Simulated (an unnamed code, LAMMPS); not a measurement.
# How settings change the result for free surface of aqueous N(CH3)4+ and OH-, 6.6 mol of salt per kg of water at 400 K (221 atoms), part 3 of 3

Aim: see how far forces, energy and gap of free surface of aqueous N(CH3)4+ and OH-, 6.6 mol of salt per kg of water at 400 K (221 atoms) move when the settings change, and what each change costs. A setting counts as converged where the r.m.s. difference of forces stays under 1 % of the r.m.s. force.

unnamed code; Kohn-Sham DFT, PBE+D3(BJ), PAW (set soft_2), plane waves.

The cell: 20 C, 5 N, 149 H and 47 O. The network of contacts between molecules at the start is that of the classical potential that made the cell. The concentration wasn't checked against solubility and may exceed it. Beside vacuum, support functions can miss their usual error bounds without a warning. Sampling is at Γ alone, for a cell whose shortest periodic width is 12 Å.

So far. Step 8 (A run with a doubtful setting): The fault in the input: mixing far too strong (scf.mixing.algorithm = "anderson", scf.mixing.beta = 1.5, scf.mixing.ndim = 1 and scf.mixing.preconditioner = "none"). The fix is to take out scf.mixing.algorithm and take out scf.mixing.beta. Step 9 (Another setting: hamiltonian.xc = "pbesol"): Forces differ from the reference by 116 meV/Å r.m.s., 15 % of their size; the gap by +0.061 eV.

**11. The reference in detail (continued)**

Valence density in the cb plane at fractional x = 0.005, with atoms of H and N and C and O within 0.2 Å of it. It is the smooth field of the valence electrons, not physical close to the nuclei.

Values in e/Å³, 13 rows by 16 columns, each cell a mean:
```
0.0 0.0 0.0 0.0 0.0 0.2 0.6 0.6 0.0 0.2 0.2 0.0 0.1 0.0 0.2 0.3
0.0 0.0 0.0 0.0 0.0 0.1 0.4 0.4 0.0 0.4 0.3 0.0 0.5 0.2 0.3 0.4
0.0 0.0 0.0 0.0 0.0 0.0 0.1 0.1 0.1 0.1 0.0 0.1 0.7 0.6 1.0 0.2
0.0 0.0 0.0 0.0 0.0 0.0 0.1 0.1 0.1 0.0 0.0 0.2 0.9 0.5 1.2 0.2
0.0 0.0 0.0 0.0 0.0 0.0 0.0 0.0 0.0 0.0 0.1 0.1 0.1 0.1 0.1 0.1
0.0 0.0 0.0 0.0 0.0 0.0 0.0 0.0 0.0 0.1 0.3 0.1 0.1 0.0 0.0 0.0
0.0 0.0 0.0 0.0 0.0 0.0 0.0 0.0 0.0 0.0 0.1 0.1 0.9 0.2 0.0 0.0
0.0 0.0 0.0 0.0 0.0 0.0 0.0 0.0 0.0 0.0 0.0 0.3 3.0 0.8 0.4 0.5
0.0 0.0 0.0 0.0 0.0 0.0 0.0 0.3 0.2 0.1 0.1 0.1 0.6 0.2 0.4 0.6
0.0 0.0 0.0 0.3 0.3 0.0 0.2 3.5 1.5 0.2 0.5 0.1 0.0 0.1 0.2 0.1
0.0 0.0 0.2 2.0 2.4 0.1 0.1 1.2 0.4 0.1 0.5 0.1 0.1 0.1 0.2 0.0
0.0 0.0 0.0 0.4 0.6 0.0 0.0 0.0 0.0 0.0 0.0 1.1 2.6 0.2 0.0 0.0
0.0 0.0 0.0 0.0 0.0 0.0 0.1 0.1 0.0 0.0 0.0 0.6 1.6 0.1 0.0 0.0
```
Columns run along c (16.0 Å, from fractional 0.02 to 0.62 of the cell), rows up along b (11.7 Å). Atoms in or near the plane, at fractional coordinates: H at (0.28, 0.92), H at (0.47, 0.71), H at (0.41, 0.19), O at (0.30, 0.24), H at (0.13, 0.19), H at (0.48, 0.49).

Mean Löwdin charges: C -0.35, H +0.32, N +0.15, O -0.73 e (they miss 1.3 % of the electrons, so they add up to more than the cell's charge). The largest share in the top eV of filled states is O p (98 % of the projected weight), and in the lowest eV of empty states H s (65 % of the projected weight).

**12. Local order**

These statistics describe the geometry on which the runs were made.

Normalised to the volume that the atoms fill. g(r), total and by pair (bins of 0.2 Å):

```
r (Å)  total   H-H   H-O    H-C    H-N   O-O   O-C
 0.90   2.35  0.00  8.00   0.42   0.00  0.00  0.00
 1.10   4.38  0.00  7.05  19.30   0.00  0.00  0.00
 1.30   0.00  0.00  0.00   0.00   0.00  0.00  0.00
 1.50   0.46  0.09  0.00   0.00   0.00  0.00  0.00
 1.70   1.61  2.91  1.01   0.00   0.00  0.00  0.00
 1.90   1.09  1.32  1.64   0.00   0.41  0.00  0.00
 2.10   1.02  0.66  0.52   0.00  18.85  0.00  0.00
 2.30   0.85  1.47  0.31   0.14   1.92  0.00  0.00
 2.50   1.52  1.68  0.82   2.50   0.00  0.16  0.00
 2.70   1.46  1.41  1.04   2.70   0.00  4.17  0.00
 2.90   1.41  1.17  1.65   1.67   0.00  4.09  0.44
 3.10   1.19  1.25  1.51   0.69   0.00  1.77  0.51
 3.30   1.46  1.18  2.00   1.99   0.00  1.40  1.15
 3.50   1.46  1.46  1.45   1.90   0.00  1.28  2.36
 3.70   1.38  1.63  1.40   0.86   0.35  0.86  2.03
 3.90   1.11  1.14  1.11   0.93   1.25  0.98  1.81
 4.10   1.06  1.20  1.06   0.82   0.85  0.95  0.96
 4.30   1.17  1.10  1.11   1.11   2.06  0.87  1.70
 4.50   1.21  1.23  1.13   1.00   1.95  1.21  1.29
 4.70   1.12  1.14  1.22   0.88   1.15  0.93  1.19
 4.90   1.08  1.03  1.08   1.02   1.39  1.07  1.56
 5.10   1.15  1.15  1.15   1.23   1.22  1.10  1.30
 5.30   1.17  1.08  1.31   1.25   1.08  1.10  1.44
 5.50   1.12  1.19  1.08   0.97   0.79  1.35  1.53
 5.70   1.11  1.06  1.21   1.16   1.12  0.76  1.67
 5.90   1.31  1.27  1.44   1.08   1.18  1.48  1.77
 6.10   1.12  1.11  1.19   1.04   1.02  1.07  1.33
 6.30   1.16  1.13  1.22   1.24   0.84  1.08  1.20
```

Bonds by pair of elements; cutoffs follow the first minimum of g(r), held within bounds set by covalent radii, and pairs that aren't listed don't count as bonded:

| pair A-B | cutoff (Å) | bonds | mean length (Å) | spread (Å) | shortest (Å) | B about A | A about B |
| --- | --- | --- | --- | --- | --- | --- | --- |
| H-O | 1.21 | 89 | 0.999 | 0.011 | 0.928 | 0.597 | 1.89 |
| H-C | 1.34 | 60 | 1.10 | 0.036 | 0.992 | 0.403 | 3 |
| C-N | 1.79 | 20 | 1.51 | 0.031 | 1.46 | 1 | 4 |

How many atoms have how many bonded neighbours:

| element | mean | 1 | 2 | 4 |
| --- | --- | --- | --- | --- |
| C | 4 | 0 | 0 | 20 |
| H | 1 | 149 | 0 | 0 |
| N | 4 | 0 | 0 | 5 |
| O | 1.89 | 5 | 42 | 0 |

Hydrogen bonds between water molecules (O–O under 3.5 Å, H–O···O angle under 30°):

```
hydrogen bonds to other water  molecules
                            0          1
                            1          6
                            2         19
                            3         14
                            4          2
```

By these cutoffs all C atoms have 4, all H atoms have 1, all N atoms have 4 and 89 % of O atoms have 2 bonded neighbours. The 42 water molecules hold 2.24 hydrogen bonds each to other water on average, with a mean O–O distance of 2.86 Å.

A closer look about C69, which bears the longest force: 14 atoms, nearest first, numbered in the order of the input, with positions taken from that point.

```
atom      x      y      z  distance (Å)  bonds  Löwdin charge (e)     Fx     Fy  Fz (eV/Å)
 C69   0.00   0.00   0.00          0.00      4              -0.37  -0.94   3.26      -3.59
 H74   0.07  -0.37   0.92          0.99      1               0.25   0.73  -2.52       3.80
 H75  -0.57  -0.57  -0.73          1.08      1               0.24   0.02  -0.30       0.09
 H76  -0.54   0.94   0.23          1.11      1               0.21   0.09  -0.07      -0.69
 N70   1.34   0.38  -0.55          1.50      4               0.15   0.84   1.11      -0.25
 C71   2.20  -0.81  -0.56          2.41      4              -0.31   2.25  -0.52       0.86
 C73   2.01   1.35   0.38          2.45      4              -0.33  -1.23   2.25       0.49
 H77   2.08  -1.23   0.51          2.46      1               0.18   0.41   0.14      -1.70
 C72   1.21   1.01  -1.95          2.51      4              -0.37  -3.16  -0.81       0.95
 H84   1.21   2.15   0.58          2.54      1               0.19   1.07  -1.04       0.09
 H79   1.81  -1.47  -1.32          2.68      1               0.23   0.02  -0.62      -0.02
 H82   0.68   0.29  -2.60          2.70      1               0.23   0.14   0.13       0.30
 H81   0.59   1.94  -1.90          2.78      1               0.21   0.43  -0.54       0.30
 H83   2.30   0.87   1.36          2.81      1               0.22  -0.11   0.38      -1.01
```

The column of bonds counts only the pairs H-O within 1.21 Å, H-C within 1.34 Å, C-N within 1.79 Å; other neighbours, such as metal atoms beside each other in a compound, aren't counted, and periodic images can show an atom twice.

**13. Outcome**

| Item | Value |
| --- | --- |
| free energy per atom | -162.8907 eV/atom |
| r.m.s. force component | 0.7798 eV/Å |
| gap (highest filled to lowest empty level) | 3.069 eV |
| wall time of the 6 DFT runs | 4.7 min |

No finished run tests a higher cutoff or a denser k-mesh on its own, so convergence there is open. Of the numerical variants, support functions medium (1.3 %) and cutoff 300 eV (5.4 %) lie over 1 %. Among the changes of functional, dispersion, potentials or spin set against this reference that can be judged, functional r2SCAN+D3(BJ) (500 eV) moves the forces most, by 222 meV/Å r.m.s. (28 %). Left aside here: hamiltonian.xc = "pbesol" (116 meV/Å). At 221 atoms the run with support functions medium takes roughly 4.3 times the time of plane waves (whose run also made extra analyses, so the like-for-like ratio is larger), in 15 SCF cycles against 9. In energy the support functions at preset levels lie below plane waves at 420 eV. Their grid holds more waves than that cutoff, so part of the difference is likely the reference's own basis error.

Between filled and empty levels lie 3.07 eV (at Γ alone); a semilocal functional tends to put such gaps too low. By these cutoffs all C atoms have 4, all H atoms have 1, all N atoms have 4 and 89 % of O atoms have 2 bonded neighbours. The 42 water molecules hold 2.24 hydrogen bonds each to other water on average, with a mean O–O distance of 2.86 Å.

**Limits.** The force components of 0.78 eV/Å r.m.s. come partly from thermal motion and partly from the difference between the classical potential and DFT, above all in bond lengths inside molecules.

Measured cost of this study's runs, whether or not they are used above (H149C20N5O47, 221 atoms), on shared hosts:

| program | run | level | k-mesh | cutoff | hardware | wall time |
| --- | --- | --- | --- | --- | --- | --- |
| unnamed code | SCF and DOS | PBE+D3(BJ) | 1×1×1 | 420 eV | 8 threads of Intel Xeon Platinum 8488C (Sapphire Rapids) | 30 s |
| unnamed code | SCF and DOS | PBE+D3(BJ), medium-accuracy support functions | 1×1×1 | 464 eV | 8 threads of Intel Xeon Platinum 8488C (Sapphire Rapids) | 2.1 min |
| unnamed code | SCF and DOS | PBE | 1×1×1 | 420 eV | 8 threads of Intel Xeon Platinum 8488C (Sapphire Rapids) | 25 s |
| unnamed code | SCF and DOS (altered settings) | PBE+D3(BJ) | 1×1×1 | 300 eV | 8 threads of Intel Xeon Platinum 8488C (Sapphire Rapids) | 16 s |
| unnamed code | SCF and DOS | r2SCAN+D3(BJ) | 1×1×1 | 500 eV | 8 threads of Intel Xeon Platinum 8488C (Sapphire Rapids) | 56 s |
| unnamed code | SCF and DOS | PBEsol+D3(BJ) | 1×1×1 | 420 eV | 8 threads of Intel Xeon Platinum 8488C (Sapphire Rapids) | 28 s |

[Logs are printed without paths, hosts, clocks, repeated set-up lines and the standing remarks that a program may print on its own settings, such as how far it seeks lower states.]

[Hosts, paths, dates, database ids (printed as entryN), source tags and the programs' standing remarks are cut or masked in the printed files.]
